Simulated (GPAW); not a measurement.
**Near-edge structure at the P K edge of zinc-blende (GaP)₁₋ₓ(InP)ₓ at x = 0.25**

What does the P K edge look like in zinc-blende (GaP)₁₋ₓ(InP)ₓ at x = 0.25?

Method: X-ray absorption from dipole matrix elements to empty bands, plane-wave PAW PBE, in GPAW 26.7.0.

### Step 1. Set-up

The cell holds 16 atoms: 6 Ga, 8 P and 2 In. Cell: a = 7.857 Å, b = 7.857 Å, c = 7.857 Å, α = 60.0°, β = 60.0°, γ = 60.0°. 16-atom zinc-blende cell, 2 of 8 Ga sites taken by In at random, lattice constants typed for the ends and interpolated (Vegard).

### Step 2. Relaxation

Bond lengths around the absorber set the edge shape, so the atoms are relaxed before any spectrum.

Input file relax.py:

```python
import numpy as np
from ase import Atoms
from ase.parallel import parprint, paropen
from gpaw import GPAW, PW, FermiDirac, Mixer, MixerDif, setup_paths
from ase.optimize import BFGS

atoms = Atoms('GaPGaPGaPInPGaPInPGaPGaP',
    cell=[[0, 5.5555, 5.5555],
     [5.5555, 0, 5.5555],
     [5.5555, 5.5555, 0]],
    scaled_positions=[[0.998642, 0.001653, 0.003022],
     [0.126189, 0.127412, 0.127791],
     [0.000549, 0.000817, 0.499389],
     [0.123038, 0.12542, 0.62792],
     [0.001541, 0.500518, 0.99946],
     [0.121562, 0.624525, 0.125623],
     [0.003606, 0.500698, 0.498618],
     [0.125258, 0.623322, 0.623829],
     [0.49736, 0.001019, 0.999094],
     [0.623508, 0.123636, 0.127215],
     [0.497929, 0.002136, 0.497981],
     [0.623491, 0.124332, 0.627144],
     [0.504481, 0.498164, 0.997572],
     [0.629075, 0.626622, 0.127868],
     [0.499116, 0.504167, 0.50085],
     [0.623439, 0.620778, 0.624946]],
    pbc=True)
atoms.calc = GPAW(legacy_gpaw=True, mode=PW(400, force_complex_dtype=True), xc='PBE', setups={},
    kpts={'size': (3, 3, 3), 'gamma': True}, occupations=FermiDirac(0.08),
    charge=0, mixer=Mixer(0.1, 5, 50), maxiter=150,
    convergence={'density': 0.0001, 'eigenstates': 1e-6}, txt='relax.txt')
steps = []
opt = BFGS(atoms, logfile='-')
opt.attach(lambda: steps.append([atoms.get_potential_energy(), float(np.linalg.norm(atoms.get_forces(), axis=1).max())]))
done = opt.run(fmax=0.05, steps=30)
out = dict(done=bool(done), steps=steps, frac=atoms.get_scaled_positions().tolist())
import json
with paropen('out.json', 'w') as f:
    json.dump(out, f)
```

Command:

```
> OMP_NUM_THREADS=1 mpirun -n 4 gpaw python relax.py
```

Numbers of over 12 decimals in the logs are rounded to 6 here.

Log:

```text
Input parameters:
  convergence: {density: 0.0001,
                eigenstates: 1e-06}
  kpts: {gamma: True,
         size: (3, 3, 3)}
  maxiter: 150
  mixer: {backend: pulay,
          beta: 0.1,
          method: separate,
          nmaxold: 5,
          weight: 50}
  mode: {ecut: 400.0,
         force_complex_dtype: True,
         name: pw}
  occupations: {fixmagmom: False,
                name: fermi-dirac,
[...]
Forces in eV/Ang:
[...]
14 Ga   -0.01878   -0.02214    0.01783
 15 P    -0.00058   -0.00343    0.01754
Step     Time          Energy          fmax
BFGS:    0 01:55:43      -70.200774        1.943775
BFGS:    1 01:56:09      -70.424620        1.349696
BFGS:    2 01:56:39      -70.702715        0.274986
BFGS:    3 01:57:01      -70.708511        0.175078
BFGS:    4 01:57:20      -70.711562        0.102389
BFGS:    5 01:57:37      -70.713033        0.047083
[key lines of the parts left out:]
Converged after 6 iterations.
Dipole moment: (-26.075730, -26.061848, -24.123530) |e|*Ang
Free energy:    -70.713033
Fermi level: 5.65504
```

The job ended after 2.7 min (4 MPI ranks of Arm Neoverse V2, shared host; peak memory 0.33 GiB; 11 min of CPU time).

In 5 steps the energy fell by 512 meV (energies extrapolated to zero smearing) and the largest force to 0.047 eV/Å. Atom 4 (P; the text counts from 1, the script from 0) is among those that moved most, by 0.11 Å.

### Step 3. Ground state of the crystal

The ground state comes first: it tells whether the system has a gap, which decides how the excited electron is treated.

Input file scf.py:

```python
import numpy as np
from ase import Atoms
from ase.parallel import parprint, paropen
from gpaw import GPAW, PW, FermiDirac, Mixer, MixerDif, setup_paths
from gpaw.test import gen
setup_paths.insert(0, '.')
gen('P', name='nch1s', xcname='PBE', corehole=(1, 0, 0), write_xml=True)
from gpaw.mpi import world
world.barrier()

atoms = Atoms('GaPGaPGaPInPGaPInPGaPGaP',
    cell=[[0, 5.5555, 5.5555],
     [5.5555, 0, 5.5555],
     [5.5555, 5.5555, 0]],
    scaled_positions=[[0.9990341, 0.0004876, 0.0031918],
     [0.12464, 0.1260239, 0.126661],
     [0.9989026, 0.0004058, 0.5018402],
     [0.1136384, 0.1152219, 0.6376124],
     [0.0009983, 0.5010458, 0.9992134],
     [0.1312805, 0.6304663, 0.1100022],
     [0.0012499, 0.5005491, 0.4983734],
     [0.129617, 0.6303742, 0.6290868],
     [0.4997194, 0.0003978, 0.9995965],
     [0.6290432, 0.1296966, 0.1115104],
     [0.4990014, 0.0002216, 0.5002343],
     [0.628803, 0.130056, 0.6293258],
     [0.5014534, 0.4999698, 0.0006108],
     [0.6259125, 0.6254055, 0.1254369],
     [0.4996396, 0.5000442, 0.5005294],
     [0.6158696, 0.6148948, 0.635041]],
    pbc=True)
atoms.calc = calc = GPAW(legacy_gpaw=True, mode=PW(400, force_complex_dtype=True), xc='PBE', setups={5: 'nch1s'},
    kpts={'size': (3, 3, 3), 'gamma': True}, occupations=FermiDirac(0.05),
    charge=0, mixer=Mixer(0.1, 5, 50), maxiter=150,
    convergence={'density': 0.0001, 'eigenstates': 1e-6}, txt='scf.txt')
energy = atoms.get_potential_energy() + calc.get_reference_energy()
ef = calc.get_fermi_level()
out = dict(energy=energy, fermi=ef, forces=atoms.get_forces().tolist())
parprint(f'all-electron energy {energy:.4f} eV, Fermi level {ef:.4f} eV')
ev = np.array([[calc.get_eigenvalues(k, s) for k in range(len(calc.get_ibz_k_points()))] for s in range(calc.get_number_of_spins())])
out['homo'], out['lumo'], out['counts'] = ev[ev < ef].max(), ev[ev > ef].min(), sorted(set((ev < ef).sum((0, 2)).tolist()))
out['filled'] = (ev[:, 0] < ef).sum(1).tolist()
import json
with paropen('out.json', 'w') as f:
    json.dump(out, f)
```

Command:

```
> OMP_NUM_THREADS=1 mpirun -n 4 gpaw python scf.py
```

Log:

```text
Input parameters:
  convergence: {density: 0.0001,
                eigenstates: 1e-06}
  kpts: {gamma: True,
         size: (3, 3, 3)}
  maxiter: 150
  mixer: {backend: pulay,
          beta: 0.1,
          method: separate,
          nmaxold: 5,
          weight: 50}
  mode: {ecut: 400.0,
         force_complex_dtype: True,
         name: pw}
  occupations: {fixmagmom: False,
                name: fermi-dirac,
                width: 0.05}
  setups: {5: nch1s}
  xc: PBE

Initialize ...

[... PAW data sets ...]

Reference energy: -711682.178028  # eV

Spin-paired calculation

[... convergence settings ...]
Symmetries present (total): 1
  [... symmetry matrices ...]

27 k-points: 3 x 3 x 3 Monkhorst-Pack grid
14 k-points in the irreducible part of the Brillouin zone
       k-points in crystal coordinates                weights
   0:     0.00000000    0.00000000    0.00000000          1/27
   1:     0.00000000    0.00000000    0.33333333          2/27
   2:     0.00000000    0.33333333   -0.33333333          2/27
   3:     0.00000000    0.33333333    0.00000000          2/27
   4:     0.00000000    0.33333333    0.33333333          2/27
   5:     0.33333333   -0.33333333   -0.33333333          2/27
   6:     0.33333333   -0.33333333    0.00000000          2/27
   7:     0.33333333   -0.33333333    0.33333333          2/27
   8:     0.33333333    0.00000000   -0.33333333          2/27
   9:     0.33333333    0.00000000    0.00000000          2/27
          ...
  13:     0.33333333    0.33333333    0.33333333          2/27

Wave functions: Plane wave expansion
  Cutoff energy: 400.000 eV
  Number of coefficients (min, max): 6201, 6253
  Pulay-stress correction: 0.000000 eV/Ang^3 (de/decut=0.000000)
  Using FFTW library
  Wavefunction extrapolation:
    Improved wavefunction reuse through dual PAW basis

Occupation numbers: Fermi-Dirac:
  width: 0.0500  # eV

Eigensolver
   Davidson(niter=2)

Densities:
  Coarse grid: 40*40*40 grid
  Fine grid: 80*80*80 grid
  Total Charge: 0.000000

Density mixing:
  Method: separate
  Backend: pulay
  Linear mixing parameter: 0.1
  old densities: 5
  Width of damping distribution: 1.1
  Damping of long wavelength oscillations: 50

[... Hamiltonian set-up ...]
Number of atoms: 16
Number of atomic orbitals: 74
Number of bands in calculation: 55
Number of valence electrons: 84
Bands to converge: occupied

... initialized

Initializing position-dependent things.

Density initialized from atomic densities
Creating initial wave functions:
  55 bands from LCAO basis set

                  Ga        P
                   P
          Ga           Ga
                     P
               Ga        Ga
            P             P
                 In           Ga
                 P    In
                   P

           P

Atomic positions and initial magnetic moments

Positions:
   0 Ga     0.020441    5.567866    5.552843    ( 0.0000,  0.0000,  0.0000)
   1 P      1.403791    1.396103    1.392563    ( 0.0000,  0.0000,  0.0000)
   2 Ga     2.790228    8.337377    5.551658    ( 0.0000,  0.0000,  0.0000)
   3 P      4.182371    4.173574    1.271433    ( 0.0000,  0.0000,  0.0000)
   4 Ga     8.334690    5.556676    2.789106    ( 0.0000,  0.0000,  0.0000)
   5 P      4.113673    1.340446    4.231884    ( 0.0000,  0.0000,  0.0000)
   6 In     5.549514    2.775657    2.787744    ( 0.0000,  0.0000,  0.0000)
[...]
13 P      4.171305    4.174122    6.951697    ( 0.0000,  0.0000,  0.0000)
  14 Ga     5.558687    5.556439    5.553743    ( 0.0000,  0.0000,  0.0000)
  15 P      6.944018    6.949434    6.837512    ( 0.0000,  0.0000,  0.0000)

Unit cell:
           periodic     x           y           z      points  spacing
  1. axis:    yes    0.000000    5.555500    5.555500    40     0.1604
  2. axis:    yes    5.555500    0.000000    5.555500    40     0.1604
  3. axis:    yes    5.555500    5.555500    0.000000    40     0.1604

  Lengths:   7.856663   7.856663   7.856663
  Angles:   60.000000  60.000000  60.000000

Effective grid spacing dv^(1/3) = 0.1750

iter:   1   -72.518652
iter:   2   -71.852614   -1.61  -0.91
iter:   3   -70.773729   -1.42  -0.97
iter:   4   -70.723766   -2.76  -1.37
iter:   5   -70.766025   -2.36  -1.48
iter:   6   -70.747084   -2.53  -2.04
iter:   7   -70.713287   -3.29  -2.00
iter:   8   -70.713358c  -4.18  -2.64
iter:   9   -70.713919c  -4.19  -2.74
iter:  10   -70.712795c  -4.56  -2.78
iter:  11   -70.712748c  -6.12c -3.28
iter:  12   -70.712803c  -5.55  -3.48
iter:  13   -70.712732c  -5.85  -3.36
iter:  14   -70.712732c  -7.13c -3.85
iter:  15   -70.712734c  -7.44c -3.94
iter:  16   -70.712738c  -7.16c -4.00c

Converged after 16 iterations.

Dipole moment: (-26.074282, -26.060437, -24.124581) |e|*Ang

Energy contributions relative to reference atoms: (reference = -711682.178028)

Kinetic:       +186.400325
Potential:     -165.107029
External:        +0.000000
XC:             -92.705178
Entropy (-ST):   -0.000001
Local:           +0.699145
SIC:             +0.000000
--------------------------
Free energy:    -70.712738
Extrapolated:   -70.712738

Showing only first 2 kpts
 Kpt  Band  Eigenvalues  Occupancy
  0    40      4.98295    2.00000
  0    41      5.05874    1.99998
  0    42      6.21897    0.00002
  0    43      6.35455    0.00000

  1    40      4.66573    2.00000
  1    41      4.73411    2.00000
  1    42      6.65271    0.00000
  1    43      6.96704    0.00000

Fermi level: 5.64566

Gap: 1.160 eV
Transition (v -> c):
  (s=0, k=0, n=41, [0.00, 0.00, 0.00]) -> (s=0, k=0, n=42, [0.00, 0.00, 0.00])
No difference between direct/indirect transitions

Forces in eV/Ang:
  0 Ga    0.00858    0.01068   -0.00356
  1 P    -0.01285    0.00017    0.00074
  2 Ga   -0.03674   -0.03672    0.00910
  3 P    -0.01059   -0.00613    0.04311
  4 Ga    0.01413    0.00889   -0.02982
  5 P     0.01976    0.01280   -0.03110
  6 In    0.01002    0.00993    0.02893
[...]
13 P    -0.00382   -0.01044   -0.00330
 14 Ga   -0.02227   -0.02527    0.01586
 15 P     0.00021   -0.00281    0.01434
Scalar-relativistic atomic PBE calculation for P (Phosphorus, Z=15)
Core hole in 1s state (1s occupation: 2.0)
450 radial gridpoints.
|------------------------------------------------|
|------------------------------------------------|
[... the atom generator's iteration count ...]

Energy contributions:
-------------------------
Kinetic:     +342.906436
XC:           -22.991824
Potential:   -661.790396
-------------------------
Total:       -341.875784

state      eigenvalue         ekin         rmax
-----------------------------------------------
1s^2.0 :   -76.579645   106.980195        0.068
2s^2.0 :    -6.393391    15.726762        0.419
2p^6.0 :    -4.575064    14.823216        0.354
3s^2.0 :    -0.513310     2.126100        1.575
3p^3.0 :    -0.202354     1.433676        1.835
-----------------------------------------------
(units: Bohr and Hartree)

Generating PAW setup
Kinetic energy of the core from tauc = 335.182992
Cutoffs:
rc(s)=1.800
rc(p)=1.800
rc(d)=1.800
rc(vbar)=1.620
rc(comp)=1.800
rc(nct)=1.800

Kinetic energy of the core states: 334.353209
Charge: 0.0
Core electrons: 10.0
Valence electrons: 5.0
Pseudo-core charge: 0.177519
Shape function alpha=3.086
Pseudo-electron charge 5.446445
state    eigenvalue         norm
--------------------------------
3s(2) :    -0.513310     1.123125
*s    :     0.486690
3p(3) :    -0.202354     1.007558
*p    :     0.797646
*d    :     0.000000
--------------------------------

Diagonalizing with gridspacing h=0.050

state   all-electron     PAW
-------------------------------
3s:      -0.513310    -0.513614
3p:      -0.202354    -0.202609
*d:                    0.037583
*f:                    0.071811
-------------------------------
all-electron energy -711752.8908 eV, Fermi level 5.6457 eV
```

Run time: 48 s. Hardware: 4 MPI ranks; peak memory 0.33 GiB.

The mesh shows a gap of 1.16 eV. The excited electron is kept all the same, so that all members of the series, with or without a gap, are treated alike.

### Step 4. Cell without a hole, the energy reference

The photon energy needs a difference of total energies, so the cell and mesh of the coming hole run are first run without a hole.

Edit scf.py of step 3 so:

```diff
@@ -32,3 +32,3 @@
 atoms.calc = calc = GPAW(legacy_gpaw=True, mode=PW(400, force_complex_dtype=True), xc='PBE', setups={5: 'nch1s'},
-    kpts={'size': (3, 3, 3), 'gamma': True}, occupations=FermiDirac(0.05),
+    kpts={'size': (3, 3, 3), 'gamma': True}, occupations=FermiDirac(0.02),
     charge=0, mixer=Mixer(0.1, 5, 50), maxiter=150,
```

Log:

```text
Input parameters:
  convergence: {density: 0.0001,
                eigenstates: 1e-06}
  kpts: {gamma: True,
         size: (3, 3, 3)}
  maxiter: 150
  mixer: {backend: pulay,
          beta: 0.1,
          method: separate,
          nmaxold: 5,
          weight: 50}
  mode: {ecut: 400.0,
         force_complex_dtype: True,
         name: pw}
  occupations: {fixmagmom: False,
                name: fermi-dirac,
[...]
3s(2) :    -0.513310     1.123125
*s    :     0.486690
3p(3) :    -0.202354     1.007558
*p    :     0.797646
*d    :     0.000000
--------------------------------

Diagonalizing with gridspacing h=0.050

state   all-electron     PAW
-------------------------------
3s:      -0.513310    -0.513614
3p:      -0.202354    -0.202609
*d:                    0.037583
*f:                    0.071811
-------------------------------
all-electron energy -711752.8908 eV, Fermi level 5.5540 eV
[key lines of the parts left out:]
Converged after 16 iterations.
Dipole moment: (-26.074282, -26.060437, -24.124581) |e|*Ang
Free energy:    -70.712738
Fermi level: 5.55399
```

Run time: 48 s. Hardware: 4 MPI ranks; peak memory 0.33 GiB.

Reference energy: -711752.891 eV with the cores included.

(Continued in part 2 of 2.)

[Banner, clock and machine lines of the logs are left out without a mark of their own.]

[Logs are printed without paths, hosts, clocks, repeated set-up lines and the standing remarks that a program may print on its own settings, such as how far it seeks lower states.]

[Hosts, paths, dates, database ids (printed as entryN), source tags and the programs' standing remarks are cut or masked in the printed files.]

[Lists of maxima count a maximum above −3 eV only where it reaches 4 % of the highest in the window and stands out from its surroundings by 2 % of it (1.5 % where it reaches 55 %); shoulders and weaker maxima are passed over, and of the rest the first, up to two pre-edge ones and the few strongest are named.]
